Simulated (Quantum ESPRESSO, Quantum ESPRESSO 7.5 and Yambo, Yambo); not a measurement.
# TeWS (1T monolayer (Janus)): G0W0 with Yambo, start to end

How does a plane-wave GW calculation on TeWS (1T monolayer (Janus)) run from the first input to the gap?

Program: Quantum ESPRESSO 7.5 and Yambo 5.3.0. Level of theory: PBE and many-body steps on it, plane waves. Results are calculated unless marked as measured.

**1. The structure**

The cell holds 3 atoms: 1 W, 1 S and 1 Te. Its edges and angles: a = 3.330 Å, b = 3.330 Å, c = 16.000 Å, α = 90.0°, β = 90.0°, γ = 120.0°. Vacuum lies along c.

Coordinates:

```cif
data_structure
_symmetry_space_group_name_H-M 'P 1'
_symmetry_Int_Tables_number 1
_cell_length_a 3.3297
_cell_length_b 3.3297
_cell_length_c 16.0000
_cell_angle_alpha 90.000
_cell_angle_beta 90.000
_cell_angle_gamma 120.000
_cell_volume 153.62
loop_
_atom_site_label
_atom_site_type_symbol
_atom_site_fract_x
_atom_site_fract_y
_atom_site_fract_z
_atom_site_occupancy
W1 W 0.00000 0.00000 0.51143 1
S2 S 0.33333 0.66667 0.60328 1
Te3 Te 0.66667 0.33333 0.38529 1
```

The structure was relaxed with PBE. The runs that relaxed it are not among those shown.

**2. Ground state**

This step: Quantum ESPRESSO 7.5; DFT, PBE with spin-orbit coupling, plane waves, norm-conserving pseudopotentials.

The ground-state density comes first.

File pw.in:

```
&control
  calculation = 'scf'
  prefix = 'x'
  outdir = 'o'
  pseudo_dir = 'pseudo'
/
&system
  ibrav = 0
  nat = 3
  ntyp = 3
  ecutwfc = 88.0
  nbnd = 54
  force_symmorphic = .true.
  noncolin = .true.
  lspinorb = .true.
/
&electrons
  conv_thr = 1e-10
  electron_maxstep = 80
  mixing_beta = 0.5
/
ATOMIC_SPECIES
  W 183.84 W.upf
  S 32.06 S.upf
  Te 127.6 Te.upf
CELL_PARAMETERS angstrom
  3.3296837682 -0.0000000000 0.0000000000
  -1.6648418841 2.8835907299 0.0000000000
  0.0000000000 0.0000000000 16.0000000000
ATOMIC_POSITIONS crystal
  W 0.0000000000 0.0000000000 0.5114268546
  S 0.3333333333 0.6666666667 0.6032849268
  Te 0.6666666667 0.3333333333 0.3852882187
K_POINTS automatic
  12 12 1 0 0 0
```

On the command line:

```bash
$ OMP_NUM_THREADS=1 mpirun -n 4 pw.x -nk 4 -in pw.in > pw.out
```

The log of the run:

```text
Program PWSCF v.7.5 starts

     This program is part of the open-source Quantum ESPRESSO suite
     for quantum simulation of materials; please cite
         "P. Giannozzi et al., J. Phys.:Condens. Matter 21 395502 (2009);
         "P. Giannozzi et al., J. Phys.:Condens. Matter 29 465901 (2017);
         "P. Giannozzi et al., J. Chem. Phys. 152 154105 (2020);
     in publications or presentations arising from this work. More details at
     Message from routine setup:
     using ibrav=0 with symmetry is DISCOURAGED, use correct ibrav instead

     G-vector sticks info

     bravais-lattice index     =            0
     lattice parameter (alat)  =       6.2922  a.u.
     unit-cell volume          =    1036.7002 (a.u.)^3
     number of atoms/cell      =            3
     number of atomic types    =            3
     number of electrons       =        44.00
     number of Kohn-Sham states=           54
     kinetic-energy cutoff     =      88.0000  Ry
     charge density cutoff     =     352.0000  Ry
     scf convergence threshold =      1.0E-10
     mixing beta               =       0.5000
     number of iterations used =            8  plain     mixing
     Exchange-correlation= PBE
                           (   1   4   3   4   0   0   0)
     Non magnetic calculation with spin-orbit

     celldm(1)=   6.292190  celldm(2)=   0.000000  celldm(3)=   0.000000
     celldm(4)=   0.000000  celldm(5)=   0.000000  celldm(6)=   0.000000

     crystal axes: (cart. coord. in units of alat)
               a(1) = (   1.000000  -0.000000   0.000000 )
               a(2) = (  -0.500000   0.866025   0.000000 )
               a(3) = (   0.000000   0.000000   4.805261 )

     reciprocal axes: (cart. coord. in units 2 pi/alat)
               b(1) = (  1.000000  0.577350 -0.000000 )
               b(2) = (  0.000000  1.154701 -0.000000 )
               b(3) = ( -0.000000 -0.000000  0.208105 )
     Pseudo is Norm-conserving + core correction, Zval = 14.0
     Generated using ONCVPSP code by D. R. Hamann
     Using radial grid of 1396 points, 14 beta functions with:
     Pseudo is Norm-conserving + core correction, Zval =  6.0
     Generated using ONCVPSP code by D. R. Hamann
     Using radial grid of 1146 points, 10 beta functions with:
     Pseudo is Norm-conserving + core correction, Zval = 24.0
     Generated using ONCVPSP code by D. R. Hamann
     Using radial grid of 1324 points, 10 beta functions with:
     W                14.00   183.84000     W ( 1.00)
     S                 6.00    32.06000     S ( 1.00)
     Te               24.00   127.60000     Te( 1.00)

      6 Sym. Ops. (no inversion) found

   Cartesian axes

     site n.     atom                  positions (alat units)
         1        W      tau(   1) = (   0.0000000   0.0000000   2.4575396  )
         2        S      tau(   2) = (  -0.0000000   0.5773503   2.8989416  )
         3        Te     tau(   3) = (   0.5000000   0.2886751   1.8514105  )

     number of k points=    19
                       cart. coord. in units 2pi/alat
        k(    1) = (   0.0000000   0.0000000   0.0000000), wk =   0.0069444
        k(    2) = (   0.0000000   0.0962250   0.0000000), wk =   0.0416667
        k(    3) = (   0.0000000   0.1924501   0.0000000), wk =   0.0416667
        k(    4) = (   0.0000000   0.2886751   0.0000000), wk =   0.0416667
        k(    5) = (   0.0000000   0.3849002   0.0000000), wk =   0.0416667
        k(    6) = (   0.0000000   0.4811252   0.0000000), wk =   0.0416667
        k(    7) = (   0.0000000  -0.5773503   0.0000000), wk =   0.0208333
        k(    8) = (   0.0833333   0.1443376   0.0000000), wk =   0.0416667
        k(    9) = (   0.0833333   0.2405626   0.0000000), wk =   0.0833333
        k(   10) = (   0.0833333   0.3367877   0.0000000), wk =   0.0833333
     [... 7 further rows ...]
        k(   18) = (   0.2500000   0.5292377   0.0000000), wk =   0.0833333
        k(   19) = (   0.3333333   0.5773503   0.0000000), wk =   0.0138889

     Dense  grid:   115651 G-vectors     FFT dimensions: (  40,  40, 192)

     Initial potential from superposition of free atoms

     starting charge      43.9992, renormalised to      44.0000
     Starting wfcs are   54 randomized atomic wfcs

     per-process dynamical memory:   290.6 Mb

     Self-consistent Calculation

     iteration #  1     ecut=    88.00 Ry     beta= 0.50

     Threshold (ethr) on eigenvalues was too large:
     Diagonalizing with lowered threshold

     total energy              =    -736.21503338 Ry
     estimated scf accuracy    <       0.23467918 Ry

     iteration #  2     ecut=    88.00 Ry     beta= 0.50

     total energy              =    -736.03284841 Ry
     estimated scf accuracy    <       3.14340010 Ry

     iteration #  3     ecut=    88.00 Ry     beta= 0.50

     total energy              =    -736.33397508 Ry
     estimated scf accuracy    <       0.01499756 Ry

     iteration #  4     ecut=    88.00 Ry     beta= 0.50

     total energy              =    -736.33441607 Ry
     estimated scf accuracy    <       0.01537609 Ry

     iteration #  5     ecut=    88.00 Ry     beta= 0.50

     total energy              =    -736.33652132 Ry
     estimated scf accuracy    <       0.00062336 Ry

     iteration #  6     ecut=    88.00 Ry     beta= 0.50

     total energy              =    -736.33659244 Ry
     estimated scf accuracy    <       0.00005028 Ry

     iteration #  7     ecut=    88.00 Ry     beta= 0.50

     total energy              =    -736.33659928 Ry
     estimated scf accuracy    <       0.00000368 Ry

     iteration #  8     ecut=    88.00 Ry     beta= 0.50

     total energy              =    -736.33660032 Ry
     estimated scf accuracy    <       0.00000026 Ry

     iteration #  9     ecut=    88.00 Ry     beta= 0.50

     total energy              =    -736.33660038 Ry
     estimated scf accuracy    <       0.00000001 Ry

     iteration # 10     ecut=    88.00 Ry     beta= 0.50

     total energy              =    -736.33660038 Ry
     estimated scf accuracy    <          2.2E-09 Ry

     iteration # 11     ecut=    88.00 Ry     beta= 0.50

     End of self-consistent calculation

          k = 0.0000 0.0000 0.0000 ( 14443 PWs)   bands (ev):

  -156.8849-156.8849-113.7025-113.7025-104.0158-104.0158-103.9748-103.9748
   -71.3064 -71.3064 -42.7029 -42.7029 -35.2047 -35.2047 -35.1515 -35.1515
   -33.7558 -33.7558 -33.7084 -33.7084 -33.6919 -33.6919 -32.9364 -32.9364
   -32.8753 -32.8753 -11.5569 -11.5569 -10.3341 -10.3341  -3.5459  -3.5459
    -0.6296  -0.6296  -0.5926  -0.5926  -0.4486  -0.4486   2.3440   2.3440
     2.5609   2.5609   2.7877   2.7877   3.9267   3.9267   4.3665   4.3665
     6.2564   6.2564   6.7612   6.7612   7.2344   7.2344

          k = 0.0000 0.0962 0.0000 ( 14507 PWs)   bands (ev):

  -156.8849-156.8849-113.7026-113.7026-104.0158-104.0158-103.9748-103.9748
   -71.3059 -71.3059 -42.7060 -42.7049 -35.2042 -35.2042 -35.1524 -35.1513
   -33.7562 -33.7536 -33.7092 -33.7092 -33.6924 -33.6909 -32.9381 -32.9364
   -32.8862 -32.8861 -11.4679 -11.4441 -10.2654 -10.2617  -3.4298  -3.4042
    -1.1488  -1.0632  -0.5015  -0.4968  -0.1738  -0.1002   1.9724   2.1315
     2.2781   2.4147   2.6403   2.6444   3.8706   3.9746   4.4011   4.4631
     6.2890   6.3273   6.4413   6.4654   6.9077   6.9095

          k = 0.0000 0.1925 0.0000 ( 14496 PWs)   bands (ev):

  -156.8849-156.8849-113.7026-113.7026-104.0159-104.0159-103.9748-103.9748
   -71.3043 -71.3043 -42.7134 -42.7114 -35.2021 -35.2020 -35.1532 -35.1513
   -33.7541 -33.7495 -33.7106 -33.7104 -33.6917 -33.6891 -32.9479 -32.9451
   -32.9084 -32.9082 -11.2013 -11.1503 -10.0490 -10.0461  -3.0785  -3.0358
    -1.6844  -1.5869  -0.4546  -0.4179   0.0379   0.0843   0.8910   1.1075
     2.0081   2.1805   2.3914   2.4290   3.7550   3.7858   4.4994   4.6046
     5.6473   5.7989   6.6207   6.6459   6.8714   6.8763

          k = 0.0000 0.2887 0.0000 ( 14476 PWs)   bands (ev):

     [... further k-points ...]

     highest occupied, lowest unoccupied level (ev):     3.0744    3.2720

!    total energy              =    -736.33660038 Ry
     estimated scf accuracy    <          9.3E-11 Ry

     The total energy is the sum of the following terms:
     one-electron contribution =   -2167.69707381 Ry
     hartree contribution      =    1064.90010580 Ry
     xc contribution           =    -113.35628241 Ry
     ewald contribution        =     479.81665003 Ry

     convergence has been achieved in  11 iterations

     XML data file, charge density, pseudopotentials, collected wavefunctions

=------------------------------------------------------------------------------=
   JOB DONE.
=------------------------------------------------------------------------------=
```

Elapsed: 2.6 min, on 4 MPI ranks of Arm Neoverse V2, shared host; peak memory 1.9 GiB.

This step gave:

| Quantity | Value |
| --- | --- |
| total energy | -10018.3698 eV |
| gap | 0.1976 eV |
| k of the valence top | 0.3333, 0.3333, 0 |
| k of the conduction bottom | 0.25, 0.25, 0 |
| least direct gap | 0.4403 eV |

The gap is indirect, with the least direct gap 0.24 eV higher.

**3. Bands along the symmetry lines**

Levels along a band path, at the cheap level, show where the edges lie and whether the meshes to come will hold them.

File pw.in:

```
&control
  calculation = 'bands'
  prefix = 'x'
  outdir = 'o'
  pseudo_dir = 'pseudo'
/
&system
  ibrav = 0
  nat = 3
  ntyp = 3
  ecutwfc = 88.0
  nbnd = 56
  force_symmorphic = .true.
  noncolin = .true.
  lspinorb = .true.
/
&electrons
  conv_thr = 1e-9
  electron_maxstep = 80
  diago_full_acc = .true.
  diago_thr_init = 5e-6
/
ATOMIC_SPECIES
  W 183.84 W.upf
  S 32.06 S.upf
  Te 127.6 Te.upf
CELL_PARAMETERS angstrom
  3.3296837682 -0.0000000000 0.0000000000
  -1.6648418841 2.8835907299 0.0000000000
  0.0000000000 0.0000000000 16.0000000000
ATOMIC_POSITIONS crystal
  W 0.0000000000 0.0000000000 0.5114268546
  S 0.3333333333 0.6666666667 0.6032849268
  Te 0.6666666667 0.3333333333 0.3852882187
K_POINTS crystal
  25
  0.00000000 0.00000000 0.00000000 1
  0.06250000 0.00000000 0.00000000 1
  0.12500000 0.00000000 0.00000000 1
  0.18750000 0.00000000 0.00000000 1
  0.25000000 0.00000000 0.00000000 1
  0.31250000 0.00000000 0.00000000 1
  0.37500000 0.00000000 0.00000000 1
  0.43750000 0.00000000 0.00000000 1
  0.50000000 0.00000000 0.00000000 1
  0.47916667 0.04166667 0.00000000 1
  0.45833333 0.08333333 0.00000000 1
  0.43750000 0.12500000 0.00000000 1
  0.41666666 0.16666666 0.00000000 1
  0.39583333 0.20833333 0.00000000 1
  0.37500000 0.25000000 0.00000000 1
  0.35416666 0.29166666 0.00000000 1
  0.33333333 0.33333333 0.00000000 1
  0.29166666 0.29166666 0.00000000 1
  0.25000000 0.25000000 0.00000000 1
  0.20833333 0.20833333 0.00000000 1
  0.16666666 0.16666666 0.00000000 1
  0.12500000 0.12500000 0.00000000 1
  0.08333333 0.08333333 0.00000000 1
  0.04166667 0.04166667 0.00000000 1
  0.00000000 0.00000000 0.00000000 1
```

The log of the run:

```text
[banner, memory and clock lines left out]
Program PWSCF v.7.5 starts

     Atomic positions and unit cell read from directory:
     o/x.save/

     Message from routine setup:
     using ibrav=0 with symmetry is DISCOURAGED, use correct ibrav instead

     G-vector sticks info

     bravais-lattice index     =            0
     lattice parameter (alat)  =       6.2922  a.u.
     unit-cell volume          =    1036.7002 (a.u.)^3
     number of atoms/cell      =            3
     number of atomic types    =            3
     number of electrons       =        44.00
     number of Kohn-Sham states=           56
     kinetic-energy cutoff     =      88.0000  Ry
     charge density cutoff     =     352.0000  Ry
     Exchange-correlation= PBE
                           (   1   4   3   4   0   0   0)
     Non magnetic calculation with spin-orbit

     celldm(1)=   6.292190  celldm(2)=   0.000000  celldm(3)=   0.000000
     celldm(4)=   0.000000  celldm(5)=   0.000000  celldm(6)=   0.000000

     crystal axes: (cart. coord. in units of alat)
               a(1) = (   1.000000  -0.000000   0.000000 )
               a(2) = (  -0.500000   0.866025   0.000000 )
               a(3) = (   0.000000   0.000000   4.805261 )

     reciprocal axes: (cart. coord. in units 2 pi/alat)
               b(1) = (  1.000000  0.577350 -0.000000 )
               b(2) = (  0.000000  1.154701 -0.000000 )
               b(3) = ( -0.000000 -0.000000  0.208105 )
     Pseudo is Norm-conserving + core correction, Zval = 14.0
     Generated using ONCVPSP code by D. R. Hamann
     Using radial grid of 1396 points, 14 beta functions with:
     Pseudo is Norm-conserving + core correction, Zval =  6.0
     Generated using ONCVPSP code by D. R. Hamann
     Using radial grid of 1146 points, 10 beta functions with:
     Pseudo is Norm-conserving + core correction, Zval = 24.0
     Generated using ONCVPSP code by D. R. Hamann
     Using radial grid of 1324 points, 10 beta functions with:
     W                14.00   183.84000     W ( 1.00)
     S                 6.00    32.06000     S ( 1.00)
     Te               24.00   127.60000     Te( 1.00)

      6 Sym. Ops. (no inversion) found

   Cartesian axes

     site n.     atom                  positions (alat units)
         1        W      tau(   1) = (   0.0000000   0.0000000   2.4575396  )
         2        S      tau(   2) = (  -0.0000000   0.5773503   2.8989416  )
         3        Te     tau(   3) = (   0.5000000   0.2886751   1.8514105  )

     number of k points=    25
                       cart. coord. in units 2pi/alat
        k(    1) = (   0.0000000   0.0000000   0.0000000), wk =   0.0400000
        k(    2) = (   0.0625000   0.0360844   0.0000000), wk =   0.0400000
        k(    3) = (   0.1250000   0.0721688   0.0000000), wk =   0.0400000
[...]
[... 13 further rows ...]
        k(   24) = (   0.0416667   0.0721688   0.0000000), wk =   0.0400000
        k(   25) = (   0.0000000   0.0000000   0.0000000), wk =   0.0400000

     Dense  grid:   115651 G-vectors     FFT dimensions: (  40,  40, 192)

     The potential is recalculated from file :
     o/x.save/charge-density

     Starting wfcs are   54 randomized atomic wfcs +    2 random wfcs

     Band Structure Calculation

     End of band structure calculation

          k = 0.0000 0.0000 0.0000 ( 14443 PWs)   bands (ev):

  -156.8849-156.8849-113.7025-113.7025-104.0158-104.0158-103.9747-103.9747
   -71.3064 -71.3064 -42.7029 -42.7029 -35.2047 -35.2047 -35.1514 -35.1514
   -33.7558 -33.7558 -33.7084 -33.7084 -33.6919 -33.6919 -32.9364 -32.9364
   -32.8753 -32.8753 -11.5570 -11.5570 -10.3341 -10.3341  -3.5459  -3.5459
[...]
k = 0.0625 0.0361 0.0000 ( 14511 PWs)   bands (ev):

  -156.8849-156.8849-113.7025-113.7025-104.0158-104.0158-103.9747-103.9747
[...]
k = 0.1250 0.0722 0.0000 ( 14505 PWs)   bands (ev):

  -156.8849-156.8849-113.7025-113.7025-104.0158-104.0158-103.9747-103.9747
[...]
k = 0.0417 0.0722 0.0000 ( 14505 PWs)   bands (ev):

  -156.8849-156.8849-113.7025-113.7025-104.0158-104.0158-103.9747-103.9747
[...]
k = 0.0000 0.0000 0.0000 ( 14443 PWs)   bands (ev):

  -156.8849-156.8849-113.7025-113.7025-104.0158-104.0158-103.9747-103.9747
[...]
2.5609   2.5609   2.7877   2.7877   3.9267   3.9267   4.3665   4.3665
     6.2564   6.2564   6.7612   6.7612   7.2344   7.2344   7.5330   7.5330

     XML data file, pseudopotentials, collected wavefunctions
```

Run time: 61 s. Hardware: 4 MPI ranks; peak memory 1.1 GiB.

This step gave:

- gap: 0.1976 eV
- k of the valence top: 0.3333, 0.3333, 0
- k of the conduction bottom: 0.25, 0.25, 0
- least direct gap: 0.3857 eV

The gap is 0.198 eV, as in the run before at this level.

The electronic bands at the labelled points (eV, zero at the top of the highest filled band):

| point | band 41 | band 42 | band 43 | band 44 | band 45 | band 46 | band 47 | band 48 |
| --- | --- | --- | --- | --- | --- | --- | --- | --- |
| Γ | -0.51 | -0.51 | -0.29 | -0.29 | 0.85 | 0.85 | 1.29 | 1.29 |
| halfway | -1.25 | -1.10 | -1.00 | -0.99 | 0.45 | 0.60 | 1.42 | 1.48 |
| M | -1.67 | -1.67 | -0.90 | -0.90 | 1.44 | 1.44 | 1.72 | 1.72 |
| halfway | -2.99 | -2.92 | -0.59 | -0.53 | 0.93 | 1.17 | 1.45 | 1.76 |
| K | -3.53 | -3.46 | -0.02 | 0.00 | 0.50 | 0.74 | 0.98 | 1.02 |
| halfway | -2.27 | -1.99 | -0.74 | -0.57 | 0.24 | 0.64 | 1.32 | 1.56 |
| Γ | -0.51 | -0.51 | -0.29 | -0.29 | 0.85 | 0.85 | 1.29 | 1.29 |

[end of part 1 of 3]

[Paths, hosts, dates, memory and timing lines, banners, echoed tables and standing remarks are left out of the program output.]

[Logs are printed without paths, hosts, clocks, repeated set-up lines and the standing remarks that a program may print on its own settings, such as how far it seeks lower states.]

[Runs of the session that timed out or met a known fault of the program may be left out.]

[Hosts, paths, dates, database ids (printed as entryN), source tags and the programs' standing remarks are cut or masked in the printed files.]
